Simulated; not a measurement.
# Rutile SnO2, size series (48 atoms): cost and accuracy of settings, part 2 of 3

One fixed geometry of rutile SnO2, size series (48 atoms) is solved on a ladder of settings. A setting counts as converged where the r.m.s. difference of forces stays under 1 % of the r.m.s. force.

Kohn-Sham DFT, PBE, PAW (set soft_2), plane waves.

So far. Step 3 (Γ point alone): Forces differ from the reference by 61 meV/Å r.m.s., 55 % of their size, far over a tolerance of 1 %; the energy by +85 meV/atom, the pressure by +0.32 GPa and the gap by -0.037 eV. The setting is coarser than the default on purpose.

## Step 4: Charge -1 (smearing 0.025 eV, spin polarised)

One electron is added with the atoms held, which probes the frontier levels; spin is allowed. Besides, the occupations change to fermi-dirac smearing of 0.025 eV.

The input, input.yaml:

```yaml
crystal:
  lattice:
    - [9.474, 0.0, 0.0]
    - [0.0, 9.474, 0.0]
    - [0.0, 0.0, 6.372]
  atoms:
    [... the 48 atom lines of step 2 ...]
total_charge: -1
kpoints:
  mp_grid: { grid: [1, 1, 2] }
hamiltonian:
  xc: pbe
scf:
  occupations: { method: fermi_dirac, width: 0.025 }
output:
  forces: true
  stress: true
  populations: intrinsic
  dos:
    method: { smearing: { sigma: 0.15 } }
    de: 0.1
    projected: { site_lists: { O: [O], Sn: [Sn] } }
  eigenvalues: true
  write_density: true
  write_potential: true
  volumetric_format: npy
magnetization:
  spin_polarized: true
```

On the command line:

```sh
> dft run input.yaml --threads 4 --pin off --max-ram 8192MiB --backend cpu --events-out ev --progress --plain --runs-dir out
```

Numbers of over 12 decimals in the logs are rounded to 6 here.

The log of the run:

```text
[...]
Crystal: 48 atoms, lattice volume = 571.930 Å³
Basis set: ecut = 420 eV, 11173 PW (Γ), exchange–correlation on 128×128×90 points (8 copies of the dense FFT grid, shifted against one another)
Bands: 257, of which v1, the nominal top of the filled ones, is band 209 counted from 1 (208 counted from 0)
Symmetry: 128 space group operations
[...]
k-points: 2
[...]
SCF iter   1: F=—  HF=-114538.985162 eV  |F-HF|=—  |Δ(HF+E_count)|=         —  Δρ=4.26e-2 (↑4.26e-2 ↓4.26e-2)  dr2=3.08e1  dr2_m=0.00e0  M=0.000 μB ∫|m|=0.000 μB  β_m=0.30  ethr=3.10e-3  ⟨swp⟩=5.0  Hψ=1886  notcnv=0  defer=27
[...]
spin=Collinear: Resta preconditioning applied to the charge; magnetization (m = ρ↑ − ρ↓) channel mixes plain (no charge-response kernel on spin).
SCF iter   2: F=—  HF=-114533.631387 eV  |F-HF|=—  |Δ(HF+E_count)|=    5.35e0  Δρ=2.69e-2 (↑2.69e-2 ↓2.69e-2)  dr2=1.06e1  dr2_m=0.00e0  M=0.000 μB ∫|m|=0.000 μB  β_m=0.50  ethr=3.10e-3  ⟨swp⟩=2.5  Hψ=752  notcnv=0  defer=83
SCF iter   3: F=—  HF=-114530.292693 eV  |F-HF|=—  |Δ(HF+E_count)|=    3.34e0  Δρ=9.05e-3 (↑7.84e-3 ↓9.05e-3)  dr2=9.13e-1  dr2_m=1.65e-2  M=1.000 μB ∫|m|=1.064 μB  ethr=2.54e-3  ⟨swp⟩=3.0  Hψ=862  notcnv=0  defer=83
[...]
SCF iter  11: F=—  HF=-114531.579908 eV  |F-HF|=—  |Δ(HF+E_count)|=   2.97e-7  Δρ=2.16e-6 (↑2.16e-6 ↓2.16e-6)  dr2=1.05e-7  dr2_m=0.00e0  M=0.000 μB ∫|m|=0.000 μB  β_m=0.81  ethr=3.68e-10  ⟨swp⟩=2.0  Hψ=681  notcnv=0  defer=83
SCF iter  12: F=-114531.579908 eV  HF=-114531.579908 eV  |F-HF|=8.06e-9  |Δ(HF+E_count)|=   5.61e-8  Δρ=5.06e-7 (↑5.06e-7 ↓5.06e-7)  dr2=7.74e-9  dr2_m=0.00e0  M=0.000 μB ∫|m|=0.000 μB  ethr=2.40e-11  ⟨swp⟩=17.5  Hψ=3740  notcnv=0
SCF 1 converged in 12 iterations: F = -114531.579908 eV  dr2 = 7.74e-9
[...]
SCF converged after 12 iterations
Magnetization: 0.0000 μB (208.5000 up, 208.5000 down)
Absolute magnetization: 0.0000 μB (∫|ρ↑−ρ↓|)
[...]
Per-site moments (μB) at R_I (Å): [(0.0, 0.846311), (0.0, 0.846311), (0.0, 0.846311), (0.0, 0.846311), (0.0, 0.846311), (0.0, 0.846311), (0.0, 0.846311), (0.0, 0.846311), [...]
Free energy (F): -114531.579908 eV
[...]
Internal energy: -114531.579908 eV  (E = F + TS)
E sigma→0 (E₀):  -114531.579908 eV
Fermi energy:    12.110931 eV
[...]
Σ components = -114531.579908   (vs F -114531.579908, Δ=0.00e0)
--- Forces (eV/Å), atoms counted from 1 ---
  atom   1  Sn     0.00000000    -0.00000000     0.00000000
  atom   2  Sn    -0.00000000     0.00000000    -0.00000000
  atom   3  O     -0.22704205    -0.22704205     0.00000000
  atom   4  O      0.22704205     0.22704205     0.00000000
[...]
atom  48  O     -0.22704205     0.22704205     0.00000000
  max |Σ_I F_I| component: 1.19e-15 eV/Å
--- Stress (GPa, compression-positive) ---
       12.097693       0.000000      -0.000000
       -0.000000      12.097693      -0.000000
       -0.000000      -0.000000      16.054225
  P = ⅓ Tr σ = 13.4165 GPa (134.165 kbar)
--- Band table (eV) ---
[...]
--- intrinsic populations: 48 sites ---
  site symbol       q [e]    m [muB]
     0     Sn     12.3030     0.0000
     1     Sn     12.3030     0.0000
     2      O      6.8798     0.0000
[...]
47      O      6.8798     0.0000
  spilling = 0.000000 (of n_electrons = 417.000000)
```

Run time: 48 s. Hardware: 4 threads of Arm Neoverse N1, shared host; peak memory 2.4 GiB.

The program notes that spin was on with no starting moments.

Keys that differ from the reference: magnetization.spin_polarized = true, scf.occupations.method = "fermi_dirac", scf.occupations.width = 0.025 and total_charge = -1.

Forces differ from the reference by 39 meV/Å r.m.s., 35 % of their size. It took 48 s and 12 cycles; the reference's time can't be set against it, since the two runs asked for unlike analyses. The charged cell sits on a uniform background.

Read from the output:

```
free energy                                      : -114531.5799 eV
free energy per atom                             : -2386.0746 eV/atom
SCF cycles                                       : 12
pressure                                         : 13.42 GPa
r.m.s. force component                           : 0.1514 eV/Å
longest force                                    : 0.3211 eV/Å
Fermi energy                                     : 12.11 eV
gap (highest filled to lowest empty level) : 2.583 eV
```

Length of the force by element:

```tsv
element	coordination	atoms	mean length of the force (eV/Å)	spread	least	most
O	all	32	0.321	0	0.321	0.321
Sn	all	16	0	0	0	0
```

Intrinsic-atomic-orbital charges by element:

```tsv
element	coordination	atoms	mean charge (e)	spread	least	most
O	all	32	-0.880	0	-0.880	-0.880
Sn	all	16	1.70	0	1.70	1.70
```

Density of states as counts of states in windows of 1 eV (from the Fermi level), total and the larger projections:

```tsv
from (eV)	to (eV)	total up	total down	O p	Sn p	Sn s
-10	-9	10.4	10.4	12.4	0.8	6.3
-9	-8	3.2	3.2	4.3	1.0	0.6
-8	-7	6.6	6.6	9.8	2.2	0.9
-7	-6	11.3	11.3	17.6	4.2	0.0
-6	-5	19.7	19.7	32.9	4.2	0.4
-5	-4	12.5	12.5	23.2	0.7	0.1
-4	-3	29.1	29.1	56.6	0.3	0.0
-3	-2	0.7	0.7	1.3	0.0	0.0
-2	-1	0.5	0.5	0.0	0.0	0.6
-1	1	0.0	0.0	0.0	0.0	0.0
1	2	2.8	2.8	1.8	0.6	2.3
2	3	6.1	6.1	3.9	1.1	5.8
3	4	6.1	6.1	3.9	2.0	4.9
4	5	4.3	4.3	1.8	3.9	1.8
```

Between -24 and -10 eV lie 229 more states.

The levels nearest the highest filled one (over half full), pooled over k-points and spins:

```tsv
level less the highest filled one (eV)	occupation
-1.79	1
-1.79	1
-1.28	1
-1.28	1
0	1
0	1
2.58	0
2.58	0
2.58	0
2.58	0
3.18	0
3.18	0
```

Electrostatic potential energy in the ab plane at fractional z = 0.000, with atoms of Sn and O within 0.2 Å of it. With pseudopotentials it is smooth inside the atoms' cores, unlike the true potential.

Ten even steps from '0' (-33 eV) to '9' (29 eV), each cell a mean:
```
974577777764799546777776559
545677777665454467777766544
556777773015655677777510365
777777750004777777777300267
777777763126777777777511477
777777776677777777777766777
777545677777777764467777777
775101577777777730037777777
664001677777666620037777776
445435777776444553467777654
854677777764587456777776546
984577777754899646777776459
974577777764799546777776559
545677777665454467777766544
556777773015655677777510365
777777750004777777777300267
777777763126777777777511477
777777776677777777777766777
777545677777777764467777777
775101577777777730037777777
664001677777666620037777776
445435777776444553467777654
854677777764587456777776546
984577777754899646777776459
```
Columns run along a (9.5 Å; values clipped at the 3rd and 97th percentile), rows up along b (9.5 Å). Atoms in or near the plane, at fractional coordinates: Sn at (0.00, 0.00), O at (0.15, 0.15), O at (0.35, 0.35), Sn at (0.00, 0.50), O at (0.15, 0.65), O at (0.35, 0.85), Sn at (0.50, 0.00), O at (0.65, 0.15), O at (0.85, 0.35), Sn at (0.50, 0.50), O at (0.65, 0.65), O at (0.85, 0.85).

Valence density in the ab plane at fractional z = 0.000, with atoms of Sn and O within 0.2 Å of it. It is the smooth field of the valence electrons, not physical close to the nuclei.

Values in e/Å³, 13 rows by 16 columns, each cell a mean:
```
 6  1  0  0  0  0  1  4  6  1  0  0  0  0  1  4
 0  0  0  0  1  5  3  0  0  0  0  0  1  5  3  0
 0  0  0  0  1  3  2  0  0  0  0  0  1  3  2  0
 0  1  2  1  0  0  0  0  0  1  2  1  0  0  0  0
 0  2  6  3  0  0  0  0  0  2  6  3  0  0  0  0
 3  1  1  0  0  0  0  2  3  1  1  0  0  0  0  2
10  1  0  0  0  0  1  7 10  1  0  0  0  0  1  7
 1  0  0  0  1  2  1  1  1  0  0  0  1  2  1  1
 0  0  0  0  1  6  3  0  0  0  0  0  1  6  3  0
 0  0  0  0  0  1  1  0  0  0  0  0  0  1  1  0
 0  1  5  2  0  0  0  0  0  1  5  2  0  0  0  0
 1  1  4  2  0  0  0  0  1  1  4  2  0  0  0  0
 9  1  0  0  0  0  0  6  9  1  0  0  0  0  0  6
```
Columns run along a (9.5 Å), rows up along b (9.5 Å). Atoms in or near the plane, at fractional coordinates: Sn at (0.00, 0.00), O at (0.15, 0.15), O at (0.35, 0.35), Sn at (0.00, 0.50), O at (0.15, 0.65), O at (0.35, 0.85), Sn at (0.50, 0.00), O at (0.65, 0.15), O at (0.85, 0.35), Sn at (0.50, 0.50), O at (0.65, 0.65), O at (0.85, 0.85).

## Step 5: Functional BLYP

BLYP pairs Becke exchange with LYP correlation, a common choice for molecules and liquids; it tends to underbind solids.

This step: Kohn-Sham DFT, BLYP, PAW (set soft_2), plane waves.

input.yaml, the sections that differ from step 4:

```yaml
hamiltonian:
  xc: blyp
scf:
  occupations: { method: fixed }
output:
  forces: true
  stress: true
  populations: true
  dos:
    method: { smearing: { sigma: 0.08 } }
    de: 0.1
    projected: { site_lists: { O: [O], Sn: [Sn] } }
  eigenvalues: true
# crystal, kpoints: as in step 4
# total_charge: removed
# magnetization: removed
```

The log of the run:

```text
[...]
Crystal: 48 atoms, lattice volume = 571.930 Å³
Basis set: ecut = 420 eV, 11173 PW (Γ), exchange–correlation on 128×128×90 points (8 copies of the dense FFT grid, shifted against one another)
Bands: 256, of which v1, the nominal top of the filled ones, is band 208 counted from 1 (207 counted from 0)
Symmetry: 128 space group operations
[...]
k-points: 2
[...]
SCF iter   1: F=—  HF=-114862.597264 eV  |F-HF|=—  |Δ(HF+E_count)|=         —  Δρ=1.90e-2  dr2=1.36e0  ethr=1.77e-3  ⟨swp⟩=4.0  Hψ=1844  notcnv=0  defer=87
[...]
SCF iter   6: F=—  HF=-114862.180235 eV  |F-HF|=—  |Δ(HF+E_count)|=   3.37e-6  Δρ=5.51e-6  dr2=1.24e-7  ethr=1.84e-9  ⟨swp⟩=2.0  Hψ=679  notcnv=0  defer=81
SCF iter   7: F=-114862.180236 eV  HF=-114862.180236 eV  |F-HF|=7.01e-9  |Δ(HF+E_count)|=   7.24e-8  Δρ=1.70e-6  dr2=1.19e-8  ethr=2.40e-11  ⟨swp⟩=13.5  Hψ=2379  notcnv=0
SCF 1 converged in 7 iterations: F = -114862.180236 eV  dr2 = 1.19e-8
[...]
SCF converged after 7 iterations
Free energy (F): -114862.180236 eV
[...]
Internal energy: -114862.180236 eV  (E = F + TS)
E sigma→0 (E₀):  -114862.180236 eV
Fermi energy:    9.840780 eV
[...]
Σ components = -114862.180236   (vs F -114862.180236, Δ=0.00e0)
--- Forces (eV/Å), atoms counted from 1 ---
  atom   1  Sn     0.00000000     0.00000000     0.00000000
  atom   2  Sn     0.00000000     0.00000000     0.00000000
  atom   3  O     -0.21882412    -0.21882412    -0.00000000
  atom   4  O      0.21882412     0.21882412     0.00000000
[...]
atom  48  O     -0.21882412     0.21882412    -0.00000000
  max |Σ_I F_I| component: 2.16e-15 eV/Å
--- Stress (GPa, compression-positive) ---
       15.353870       0.000000      -0.000000
        0.000000      15.353870      -0.000000
        0.000000       0.000000      19.073307
  P = ⅓ Tr σ = 16.5937 GPa (165.937 kbar)
--- Band table (eV) ---
[...]
--- Löwdin populations: 48 sites ---
  site symbol       q [e]
     0     Sn     12.2256
     1     Sn     12.2256
     2      O      6.8238
[...]
47      O      6.8238
  spilling = 0.004872 (of n_electrons = 416.000000)
```

Wall time 44 s (4 threads); peak memory 1.6 GiB; 65 s of CPU time.

Forces differ from the reference by 33 meV/Å r.m.s., 30 % of their size; the pressure by +5.6 GPa and the gap by +0.036 eV. It took 44 s and 7 cycles; the reference's time can't be set against it, since the two runs asked for unlike analyses.

## Step 6: Dispersion D3(BJ)

Semilocal functionals miss long-range dispersion, so a term for it is added. Such a term doesn't depend on the density, so the levels stay.

This step: Kohn-Sham DFT, PBE+D3(BJ), PAW (set soft_2), plane waves.

Edit input.yaml of step 5 so:

```diff
@@ -10,3 +10,4 @@
 hamiltonian:
-  xc: blyp
+  xc: pbe
+  dispersion: d3bj
 scf:
```

The log of the run:

```text
[...]
Crystal: 48 atoms, lattice volume = 571.930 Å³
Basis set: ecut = 420 eV, 11173 PW (Γ), exchange–correlation on 128×128×90 points (8 copies of the dense FFT grid, shifted against one another)
Bands: 256, of which v1, the nominal top of the filled ones, is band 208 counted from 1 (207 counted from 0)
Symmetry: 128 space group operations
[...]
k-points: 2
[...]
SCF iter   1: F=—  HF=-114553.118086 eV  |F-HF|=—  |Δ(HF+E_count)|=         —  Δρ=1.14e-3  dr2=2.05e-3  ethr=1.77e-3  ⟨swp⟩=4.0  Hψ=1844  notcnv=0  defer=87
[...]
SCF iter   6: F=—  HF=-114553.132606 eV  |F-HF|=—  |Δ(HF+E_count)|=   1.78e-6  Δρ=9.21e-6  dr2=4.30e-7  ethr=3.19e-10  ⟨swp⟩=2.0  Hψ=644  notcnv=0  defer=81
SCF iter   7: F=-114553.132606 eV  HF=-114553.132606 eV  |F-HF|=4.34e-8  |Δ(HF+E_count)|=   7.02e-8  Δρ=2.97e-6  dr2=4.94e-8  ethr=2.40e-11  ⟨swp⟩=12.5  Hψ=2692  notcnv=0
SCF 1 converged in 7 iterations: F = -114553.132606 eV  dr2 = 4.94e-8
[...]
SCF converged after 7 iterations
Free energy (F): -114553.132606 eV
[...]
Internal energy: -114553.132606 eV  (E = F + TS)
E sigma→0 (E₀):  -114553.132606 eV
Fermi energy:    9.545744 eV
[...]
Σ components = -114553.132606   (vs F -114553.132606, Δ=0.00e0)
--- Forces (eV/Å), atoms counted from 1 ---
  atom   1  Sn     0.00000000     0.00000000     0.00000000
  atom   2  Sn     0.00000000    -0.00000000     0.00000000
  atom   3  O     -0.17225792    -0.17225792     0.00000000
  atom   4  O      0.17225792     0.17225792     0.00000000
[...]
atom  48  O     -0.17225792     0.17225792    -0.00000000
  max |Σ_I F_I| component: 2.75e-15 eV/Å
--- Stress (GPa, compression-positive) ---
        6.952217      -0.000000       0.000000
       -0.000000       6.952217      -0.000000
       -0.000000       0.000000       9.614186
  P = ⅓ Tr σ = 7.8395 GPa (78.395 kbar)
--- Band table (eV) ---
[...]
--- Löwdin populations: 48 sites ---
  site symbol       q [e]
     0     Sn     12.2427
     1     Sn     12.2427
     2      O      6.8123
[...]
47      O      6.8123
  spilling = 0.005106 (of n_electrons = 416.000000)
```

Run time: 30 s. Hardware: 4 threads; peak memory 1.6 GiB; 69 s of CPU time.

Forces differ from the reference by 2.4 meV/Å r.m.s., 2.1 % of their size; the pressure by -3.1 GPa.

## Step 7: All settings compared

Each row is set against the plane-wave reference (Kohn-Sham DFT, PBE, PAW (set soft_2), plane waves; r.m.s. force component 0.112 eV/Å). Energies are set beside the reference only for runs with its functional, potentials and electron count. Times are for 4 threads of Arm Neoverse N1, shared host. The reference's time includes ELF and grids, which some other runs skip.

```tsv
run	Δ force, r.m.s. (meV/Å)	share of r.m.s. force (%)	Δ energy (meV/atom)	Δ pressure (GPa)	Δ gap (eV)	cycles	time	host memory (GiB)
reference	-	-	-	-	-	7	28 s	1.6
Γ point alone	61.4	54.6	84.9	0.315	-0.0368	7	16 s	0.72
charge -1 (smearing 0.025 eV, spin polarised)	38.9	34.6	-	-	-	12	48 s	2.4
functional BLYP	33.4	29.7	-	5.64	0.0361	7	44 s	1.6
dispersion D3(BJ)	2.39	2.13	-	-3.12	0	7	30 s	1.6
```

## Step 8: The reference in detail

The comparisons rest on this run, so its electronic structure is set out here.

Length of the force by element:

```tsv
element	coordination	atoms	mean length of the force (eV/Å)	spread	least	most
O	all	32	0.238	0	0.238	0.238
Sn	all	16	0	0	0	0
```

Löwdin charges by element (they lack the spilled electrons, 0.044 e an atom on average):

```tsv
element	coordination	atoms	mean charge (e)	spread	least	most
O	all	32	-0.812	0	-0.812	-0.812
Sn	all	16	1.76	0	1.76	1.76
```

States in the cell by windows of 1 eV, zero at the Fermi level; the larger projections on atomic orbitals stand beside the total:

```tsv
from (eV)	to (eV)	total	O p	Sn s	Sn p
-14	-9	0.0	0.0	0.0	0.0
-9	-8	4.0	2.3	1.5	0.1
-8	-7	3.9	2.3	1.4	0.1
-7	-6	19.0	11.4	5.5	0.8
-6	-5	14.3	10.4	0.7	2.7
-5	-4	14.2	10.8	0.5	2.5
-4	-3	32.4	26.2	0.1	4.8
-3	-2	24.3	20.7	0.4	1.8
-2	-1	42.5	40.5	0.1	0.5
-1	0	37.0	36.2	0.0	0.2
0	1	0.4	0.4	0.0	0.0
1	2	1.0	0.0	0.6	0.0
2	3	0.0	0.0	0.0	0.0
3	4	2.0	0.7	0.9	0.1
4	5	7.8	2.3	3.4	0.8
```

With fixed occupations the program's Fermi level is the highest filled level; weight inside the gap is the broadening of levels at its edges.

Between -22 and -14 eV lie 224 more states.

The levels nearest the highest filled one (over half full), pooled over k-points and spins:

```tsv
level less the highest filled one (eV)	occupation
-0.634	2
-0.634	2
-0.634	2
-0.501	2
-0.501	2
0	2
1.28	0
3.86	0
3.86	0
4.45	0
4.45	0
4.45	0
```

Electrostatic potential energy in the ab plane at fractional z = 0.000, with atoms of Sn and O within 0.2 Å of it. With pseudopotentials it is smooth inside the atoms' cores, unlike the true potential.

Ten even steps from '_' (-33 eV) to '@' (29 eV), each cell a mean:
```
@@##==++############**==##@@@@++==**##########**++++@@
++==++**##########****++==++====**##########****++====
++++**##########--__..++**++++**##########++..__--**++
##############++______==##################--____::**##
##############**--..::**##################++....==####
################****########################****######
######++==++**##################**====**##############
####++..__..++##################--____--##############
****==____..**##########********::____--############**
====++==--++##########**======++++--==**########**++==
%%++==**############**==++%%##==++**##########**++==**
@@%%==++############++==%%@@@@**==**##########**==++@@
@@##==++############**==##@@@@++==**##########**++++@@
++==++**##########****++==++====**##########****++====
++++**##########--__..++**++++**##########++..__--**++
##############++______==##################--____::**##
##############**--..::**##################++....==####
################****########################****######
######++==++**##################**====**##############
####++..__..++##################--____--##############
****==____..**##########********::____--############**
====++==--++##########**======++++--==**########**++==
%%++==**############**==++%%##==++**##########**++==**
@@%%==++############++==%%@@@@**==**##########**==++@@
```
Columns run along a (9.5 Å; values clipped at the 3rd and 97th percentile), rows up along b (9.5 Å). Atoms in or near the plane, at fractional coordinates: Sn at (0.00, 0.00), O at (0.15, 0.15), O at (0.35, 0.35), Sn at (0.00, 0.50), O at (0.15, 0.65), O at (0.35, 0.85), Sn at (0.50, 0.00), O at (0.65, 0.15), O at (0.85, 0.35), Sn at (0.50, 0.50), O at (0.65, 0.65), O at (0.85, 0.85).

(Part 2 of 3 ends here.)

[Logs are printed without paths, hosts, clocks, repeated set-up lines and the standing remarks that a program may print on its own settings, such as how far it seeks lower states.]

[Hosts, paths, dates, database ids (printed as entryN), source tags and the programs' standing remarks are cut or masked in the printed files.]
